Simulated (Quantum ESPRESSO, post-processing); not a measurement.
# 1T-GeI2, 1 layer: k-mesh convergence, part 2 of 2

Aim: how far one choice must go before the vacuum level and the energy of 1T-GeI2, 1 layer stand still, and what it costs.

Quantum ESPRESSO 7.5; plane-wave DFT, PBE, GBRV ultrasoft pseudopotentials.

So far. Step 2 (Self-consistent run: 17×17×1 points): Inside the slab this potential holds the local part of the pseudopotentials, which can be repulsive at the nuclei; only its value in the vacuum has a meaning of its own. Step 3 (SCF with pw.x: 12×12×1 points): Counted from each run's own zero (the valence top), the vacuum level differs from the first run's by -12 meV.

### 4. Self-consistent run: 9×9×1 points

c2.in

```
&control
  prefix = 'c2'
  outdir = './out'
  pseudo_dir = './pseudo'
  calculation = 'scf'
  tprnfor = .true.
/
&system
  ibrav = 0
  nat = 3
  ntyp = 2
  ecutwfc = 40
  ecutrho = 200
  occupations = 'smearing'
  smearing = 'fd'
  degauss = 0.004
  assume_isolated = 'esm'
  esm_bc = 'bc1'
/
&electrons
  conv_thr = 1e-07
  mixing_beta = 0.4
  electron_maxstep = 120
  mixing_mode = 'local-TF'
/
ATOMIC_SPECIES
  I   126.9045  i_pbe_v1.uspp.F.UPF
  Ge  72.6300  ge_pbe_v1.4.uspp.F.UPF
CELL_PARAMETERS angstrom
  4.33000000000000 0.00000000000000 0.00000000000000
  -2.16500000000000 3.74988999838662 0.00000000000000
  0.00000000000000 0.00000000000000 18.78885438199983
ATOMIC_POSITIONS crystal
  I   0.666666666667 0.333333333333 -0.047604136624
  Ge  0.000000000000 0.000000000000 0.000000000000
  I   0.333333333333 0.666666666667 0.047604136624
K_POINTS automatic
  9 9 1 0 0 0
```

Launch:

```bash
OMP_NUM_THREADS=1 mpirun -n 4 pw.x -nk 4 -in c2.in > c2.out
```

The log of the run:

```text
[banner, memory and clock lines left out]
Program PWSCF v.7.5 starts
[...]
Message from routine setup:
[...]
number of electrons       =        28.00
     number of Kohn-Sham states=           18
     kinetic-energy cutoff     =      40.0000  Ry
     charge density cutoff     =     200.0000  Ry
[...]
number of k points=    12  Fermi-Dirac smearing, width (Ry)=  0.0040
[...]
Dense  grid:    98343 G-vectors     FFT dimensions: (  40,  40, 160)
[...]
negative rho (up, down):  2.860E-04 0.000E+00
     Starting wfcs are   17 randomized atomic wfcs +    1 random wfcs
[...]
negative rho (up, down):  1.397E-05 0.000E+00
[...]
estimated scf accuracy    <       0.01388162 Ry
[...]
negative rho (up, down):  2.943E-06 0.000E+00
[...]
estimated scf accuracy    <       0.00801367 Ry
[...]
negative rho (up, down):  8.605E-08 0.000E+00
[...]
estimated scf accuracy    <       0.00060866 Ry
[...]
estimated scf accuracy    <       0.00027063 Ry
[...]
estimated scf accuracy    <       0.00012120 Ry
[...]
estimated scf accuracy    <       0.00004876 Ry
[...]
negative rho (up, down):  1.267E-06 0.000E+00
[...]
estimated scf accuracy    <       0.00002657 Ry
[...]
negative rho (up, down):  3.818E-06 0.000E+00
[...]
estimated scf accuracy    <       0.00007307 Ry
[...]
negative rho (up, down):  7.661E-06 0.000E+00
[...]
estimated scf accuracy    <       0.00002009 Ry
[...]
negative rho (up, down):  2.310E-05 0.000E+00
[...]
estimated scf accuracy    <       0.00001529 Ry
[...]
negative rho (up, down):  8.329E-05 0.000E+00
[...]
estimated scf accuracy    <       0.00000295 Ry
[...]
negative rho (up, down):  9.142E-05 0.000E+00
[...]
estimated scf accuracy    <       0.00000012 Ry
[...]
negative rho (up, down):  1.033E-04 0.000E+00
[...]
the Fermi energy is    -3.9817 ev
!    total energy              =    -344.74711032 Ry
     estimated scf accuracy    <       0.00000005 Ry
     smearing contrib. (-TS)   =      -0.00000424 Ry
     internal energy E=F+TS    =    -344.74710608 Ry
[...]
one-electron contribution =     175.93974942 Ry
     hartree contribution      =     -80.10053157 Ry
     xc contribution           =    -155.60427005 Ry
     ewald contribution        =    -284.98205387 Ry
     convergence has been achieved in  13 iterations
     negative rho (up, down):  1.033E-04 0.000E+00
[...]
Total force =     0.277772     Total SCF correction =     0.000302
[...]
```

It took 28 s on 4 MPI ranks of Arm Neoverse V2, shared host; peak memory 0.48 GiB; 1.9 min of CPU time.

Numbers from this step:

```
Fermi energy                                                   : -3.982 eV
valence top, on the run's zero                                 : -4.422 eV
conduction bottom, on the run's zero                           : -3.542 eV
gap by band count                                              : 0.8802 eV
vacuum line at the lower end of the cell, over the valence top : 4.422 eV
vacuum line at the upper end of the cell, over the valence top : 4.422 eV
```

The program's own clock; routines nest. Time by routine:

```
  routine  wall time (s)  calls
    PWSCF          27.88      1
electrons          26.55      1
  c_bands          14.25     14
  cegterg          11.56     42
    h_psi           8.87    336
     fftw            7.6   6344
 vloc_psi           7.52    336
  mix_rho           5.62     14
 sum_band           3.49     14
     ffts           3.18   1504
     newd           2.07     14
 v_of_rho           1.24     14
   calbec           0.84    390
 init_run           0.82      1
```

Counted from each run's own zero (the valence top), the vacuum level differs from the first run's by +36 meV.

### 5. SCF with pw.x: 6×6×1 points

c3.in is the input of step 4 with these lines changed:

```diff
@@ -1,3 +1,3 @@
 &control
-  prefix = 'c2'
+  prefix = 'c3'
   outdir = './out'
@@ -37,2 +37,2 @@
 K_POINTS automatic
-  9 9 1 0 0 0
+  6 6 1 0 0 0
```

Launch:

```bash
OMP_NUM_THREADS=1 mpirun -n 4 pw.x -nk 2 -in c3.in > c3.out
```

The log of the run:

```text
[banner, memory and clock lines left out]
Program PWSCF v.7.5 starts
[...]
Message from routine setup:
[...]
number of electrons       =        28.00
     number of Kohn-Sham states=           18
     kinetic-energy cutoff     =      40.0000  Ry
     charge density cutoff     =     200.0000  Ry
[...]
number of k points=     7  Fermi-Dirac smearing, width (Ry)=  0.0040
[...]
Dense  grid:    98343 G-vectors     FFT dimensions: (  40,  40, 160)
[...]
negative rho (up, down):  2.860E-04 0.000E+00
     Starting wfcs are   17 randomized atomic wfcs +    1 random wfcs
[...]
negative rho (up, down):  1.577E-05 0.000E+00
[...]
estimated scf accuracy    <       0.01362080 Ry
[...]
negative rho (up, down):  3.298E-06 0.000E+00
[...]
estimated scf accuracy    <       0.00789732 Ry
[...]
negative rho (up, down):  3.201E-08 0.000E+00
[...]
estimated scf accuracy    <       0.00055761 Ry
[...]
estimated scf accuracy    <       0.00025992 Ry
[...]
estimated scf accuracy    <       0.00014506 Ry
[...]
estimated scf accuracy    <       0.00003702 Ry
[...]
estimated scf accuracy    <       0.00002614 Ry
[...]
negative rho (up, down):  8.416E-06 0.000E+00
[...]
estimated scf accuracy    <       0.00000924 Ry
[...]
negative rho (up, down):  1.159E-05 0.000E+00
[...]
estimated scf accuracy    <       0.00000334 Ry
[...]
negative rho (up, down):  6.476E-05 0.000E+00
[...]
estimated scf accuracy    <       0.00000146 Ry
[...]
negative rho (up, down):  7.913E-05 0.000E+00
[...]
estimated scf accuracy    <       0.00000022 Ry
[...]
negative rho (up, down):  8.902E-05 0.000E+00
[...]
estimated scf accuracy    <       0.00000026 Ry
[...]
negative rho (up, down):  1.033E-04 0.000E+00
[...]
the Fermi energy is    -3.9609 ev
!    total energy              =    -344.74694295 Ry
     estimated scf accuracy    <       0.00000002 Ry
     smearing contrib. (-TS)   =      -0.00000643 Ry
     internal energy E=F+TS    =    -344.74693652 Ry
[...]
one-electron contribution =     175.93211045 Ry
     hartree contribution      =     -80.09182277 Ry
     xc contribution           =    -155.60517032 Ry
     ewald contribution        =    -284.98205387 Ry
     convergence has been achieved in  13 iterations
     negative rho (up, down):  1.033E-04 0.000E+00
[...]
Total force =     0.277034     Total SCF correction =     0.000142
[...]
```

Run time: 20 s. Hardware: 4 MPI ranks; peak memory 0.59 GiB.

This step gave:

| Property | Result |
| --- | --- |
| free energy | -4690.5211 eV |
| Fermi energy | -3.961 eV |
| valence top, on the run's zero | -4.370 eV |
| conduction bottom, on the run's zero | -3.512 eV |
| gap by band count | 0.8582 eV |
| vacuum line at the lower end of the cell, over the valence top | 4.370 eV |
| vacuum line at the upper end of the cell, over the valence top | 4.370 eV |

The program's own clock; routines nest. Time by routine:

```
  routine  wall time (s)  calls
    PWSCF          19.36      1
electrons           18.4      1
  c_bands           10.1     14
  cegterg           8.91     56
    h_psi           7.03    483
     fftw           6.36   8342
 vloc_psi           6.11    483
 sum_band           3.14     14
  mix_rho           2.79     14
     newd           1.91     14
     ffts           1.56   1504
 v_of_rho            0.6     14
   calbec           0.58    555
 init_run           0.55      1
```

Counted from each run's own zero (the valence top), the vacuum level differs from the first run's by -15 meV.

### 6. SCF with pw.x: 5×5×1 points

c4.in is the input of step 5 with these lines changed:

```diff
@@ -1,3 +1,3 @@
 &control
-  prefix = 'c3'
+  prefix = 'c4'
   outdir = './out'
@@ -37,2 +37,2 @@
 K_POINTS automatic
-  6 6 1 0 0 0
+  5 5 1 0 0 0
```

Launch:

```bash
OMP_NUM_THREADS=1 mpirun -n 4 pw.x -nk 2 -in c4.in > c4.out
```

The log of the run:

```text
[banner, memory and clock lines left out]
Program PWSCF v.7.5 starts
[...]
Message from routine setup:
[...]
number of electrons       =        28.00
     number of Kohn-Sham states=           18
     kinetic-energy cutoff     =      40.0000  Ry
     charge density cutoff     =     200.0000  Ry
[...]
number of k points=     5  Fermi-Dirac smearing, width (Ry)=  0.0040
[...]
Dense  grid:    98343 G-vectors     FFT dimensions: (  40,  40, 160)
[...]
negative rho (up, down):  2.860E-04 0.000E+00
     Starting wfcs are   17 randomized atomic wfcs +    1 random wfcs
[...]
negative rho (up, down):  1.732E-05 0.000E+00
[...]
estimated scf accuracy    <       0.01313326 Ry
[...]
negative rho (up, down):  4.412E-06 0.000E+00
[...]
estimated scf accuracy    <       0.00755935 Ry
[...]
negative rho (up, down):  8.947E-08 0.000E+00
[...]
estimated scf accuracy    <       0.00056773 Ry
[...]
estimated scf accuracy    <       0.00027369 Ry
[...]
estimated scf accuracy    <       0.00013847 Ry
[...]
estimated scf accuracy    <       0.00003702 Ry
[...]
negative rho (up, down):  3.300E-08 0.000E+00
[...]
estimated scf accuracy    <       0.00002479 Ry
[...]
negative rho (up, down):  2.314E-06 0.000E+00
[...]
estimated scf accuracy    <       0.00000466 Ry
[...]
negative rho (up, down):  7.894E-06 0.000E+00
[...]
estimated scf accuracy    <       0.00000273 Ry
[...]
negative rho (up, down):  5.825E-05 0.000E+00
[...]
estimated scf accuracy    <       0.00000046 Ry
[...]
negative rho (up, down):  7.583E-05 0.000E+00
[...]
estimated scf accuracy    <       0.00000023 Ry
[...]
negative rho (up, down):  1.033E-04 0.000E+00
[...]
the Fermi energy is    -3.9921 ev
!    total energy              =    -344.74726705 Ry
     estimated scf accuracy    <       0.00000002 Ry
     smearing contrib. (-TS)   =      -0.00000137 Ry
     internal energy E=F+TS    =    -344.74726568 Ry
[...]
one-electron contribution =     175.96368982 Ry
     hartree contribution      =     -80.12505651 Ry
     xc contribution           =    -155.60384512 Ry
     ewald contribution        =    -284.98205387 Ry
     convergence has been achieved in  12 iterations
     negative rho (up, down):  1.033E-04 0.000E+00
[...]
Total force =     0.281906     Total SCF correction =     0.000065
[...]
```

Elapsed: 16 s, on 4 MPI ranks; peak memory 0.35 GiB.

Numbers from this step:

* free energy: -4690.5255 eV
* Fermi energy: -3.992 eV
* valence top, on the run's zero: -4.558 eV
* conduction bottom, on the run's zero: -3.436 eV
* gap by band count: 1.121 eV
* vacuum line at the lower end of the cell, over the valence top: 4.558 eV
* vacuum line at the upper end of the cell, over the valence top: 4.558 eV

The program's own clock; routines nest. Time by routine:

```
  routine  wall time (s)  calls
    PWSCF          15.35      1
electrons          14.46      1
  c_bands           7.24     13
  cegterg           6.42     39
    h_psi           5.03    386
     fftw           4.52   5968
 vloc_psi           4.36    386
 sum_band           2.59     13
  mix_rho            2.5     13
     newd           1.71     13
     ffts           1.41   1379
 v_of_rho           0.55     13
 init_run            0.5      1
   calbec           0.41    437
```

Counted from each run's own zero (the valence top), the vacuum level differs from the first run's by +172 meV.

### 7. Ground state: 3×3×1 points

c5.in is the input of step 6 with these lines changed:

```diff
@@ -1,3 +1,3 @@
 &control
-  prefix = 'c4'
+  prefix = 'c5'
   outdir = './out'
@@ -37,2 +37,2 @@
 K_POINTS automatic
-  5 5 1 0 0 0
+  3 3 1 0 0 0
```

Launch:

```bash
OMP_NUM_THREADS=1 mpirun -n 4 pw.x -nk 1 -in c5.in > c5.out
```

The log of the run:

```text
[banner, memory and clock lines left out]
Program PWSCF v.7.5 starts
[...]
Message from routine setup:
[...]
number of electrons       =        28.00
     number of Kohn-Sham states=           18
     kinetic-energy cutoff     =      40.0000  Ry
     charge density cutoff     =     200.0000  Ry
[...]
number of k points=     3  Fermi-Dirac smearing, width (Ry)=  0.0040
[...]
Dense  grid:    98343 G-vectors     FFT dimensions: (  40,  40, 160)
[...]
negative rho (up, down):  2.860E-04 0.000E+00
     Starting wfcs are   17 randomized atomic wfcs +    1 random wfcs
[...]
negative rho (up, down):  6.481E-06 0.000E+00
[...]
estimated scf accuracy    <       0.01724733 Ry
[...]
negative rho (up, down):  6.114E-07 0.000E+00
[...]
estimated scf accuracy    <       0.01042292 Ry
[...]
estimated scf accuracy    <       0.00098311 Ry
[...]
estimated scf accuracy    <       0.00033535 Ry
[...]
estimated scf accuracy    <       0.00017882 Ry
[...]
estimated scf accuracy    <       0.00008725 Ry
[...]
estimated scf accuracy    <       0.00005674 Ry
[...]
negative rho (up, down):  9.489E-05 0.000E+00
[...]
estimated scf accuracy    <       0.00014124 Ry
[...]
negative rho (up, down):  5.061E-05 0.000E+00
[...]
estimated scf accuracy    <       0.00006127 Ry
[...]
negative rho (up, down):  7.659E-05 0.000E+00
[...]
estimated scf accuracy    <       0.00000321 Ry
[...]
negative rho (up, down):  5.629E-05 0.000E+00
[...]
estimated scf accuracy    <       0.00000065 Ry
[...]
negative rho (up, down):  9.564E-05 0.000E+00
[...]
estimated scf accuracy    <       0.00000045 Ry
[...]
negative rho (up, down):  9.786E-05 0.000E+00
[...]
estimated scf accuracy    <       0.00000017 Ry
[...]
negative rho (up, down):  1.037E-04 0.000E+00
[...]
the Fermi energy is    -4.0207 ev
!    total energy              =    -344.73855485 Ry
     estimated scf accuracy    <       0.00000003 Ry
     smearing contrib. (-TS)   =      -0.00000008 Ry
     internal energy E=F+TS    =    -344.73855477 Ry
[...]
one-electron contribution =     175.71692048 Ry
     hartree contribution      =     -79.84760999 Ry
     xc contribution           =    -155.62581138 Ry
     ewald contribution        =    -284.98205387 Ry
     convergence has been achieved in  14 iterations
     negative rho (up, down):  1.037E-04 0.000E+00
[...]
Total force =     0.264793     Total SCF correction =     0.000190
[...]
```

The job ended after 11 s (4 MPI ranks; peak memory 0.53 GiB; 43 s of CPU time).

This step gave:

- free energy: -4690.4070 eV
- Fermi energy: -4.021 eV
- valence top, on the run's zero: -4.809 eV
- conduction bottom, on the run's zero: -3.330 eV
- gap by band count: 1.478 eV
- vacuum line at the lower end of the cell, over the valence top: 4.809 eV
- vacuum line at the upper end of the cell, over the valence top: 4.809 eV

The program's own clock; routines nest. Time by routine:

```
  routine  wall time (s)  calls
    PWSCF          10.32      1
electrons           9.65      1
  c_bands           3.57     15
  cegterg           3.46     45
    h_psi            2.7    373
 sum_band           2.55     15
     fftw           2.46   6452
 vloc_psi           2.34    373
     newd           1.91     15
  mix_rho           1.44     15
     ffts           0.82   1569
 init_run           0.34      1
 v_of_rho            0.3     15
   calbec           0.23    430
```

Counted from each run's own zero (the valence top), the vacuum level differs from the first run's by +423 meV.

### 8. The series side by side

All levels:

```
         level  vacuum level over the valence top (eV)  its change from the first (meV)  energy from the first (meV an atom)  SCF iterations  wall time (s)  peak memory (GiB)  CPU time (s)
17×17×1 points                                   4.386                                0                                    0              12           54.1               0.59         215.8
12×12×1 points                                   4.374                           -11.81                            -0.001111              12          36.73               0.63         146.6
  9×9×1 points                                   4.422                            36.08                               0.0127              13          28.42               0.48         113.3
  6×6×1 points                                    4.37                           -15.45                               0.7767              13           19.9               0.59         79.25
  5×5×1 points                                   4.558                            171.8                              -0.7046              12          15.89               0.35         63.24
  3×3×1 points                                   4.809                            422.9                                 38.8              14          10.86               0.53         43.12
```

### 9. Results

```
vacuum level over the valence top, 17×17×1 points                                                                  : 4.386 eV
cheapest step of the main series that, with all steps before it, keeps the vacuum level within 20 meV of the first : 12×12×1 points: -12 meV, 2.4 min of CPU time against 3.6 min
setting with the largest shift of the level                                                                        : 3×3×1 points: +423 meV
```

What this shows: The cheapest step of the main series that, with all steps before it, keeps the vacuum level within 20 meV of the first is 12×12×1 points: -12 meV, 2.4 min of CPU time against 3.6 min. Over the series the energy moves by up to 38.8 meV an atom and the vacuum level by up to 423 meV. The error doesn't fall steadily with the mesh. The zero is the highest filled level on the mesh, so the level hangs on whether a mesh holds the k-point of the valence top. The times come from a shared host and are rough. Peak memory is sampled during the run and can miss the peak. The geometry is as built, not relaxed.

[Logs are printed without paths, hosts, clocks, repeated set-up lines and the standing remarks that a program may print on its own settings, such as how far it seeks lower states.]

[Hosts, paths, dates, database ids (printed as entryN), source tags and the programs' standing remarks are cut or masked in the printed files.]

[Maps of the electrostatic potential energy from the unnamed code leave out the sawtooth potential of an applied field or a dipole correction, so their vacuum need not be flat; planar profiles and work functions include it.]
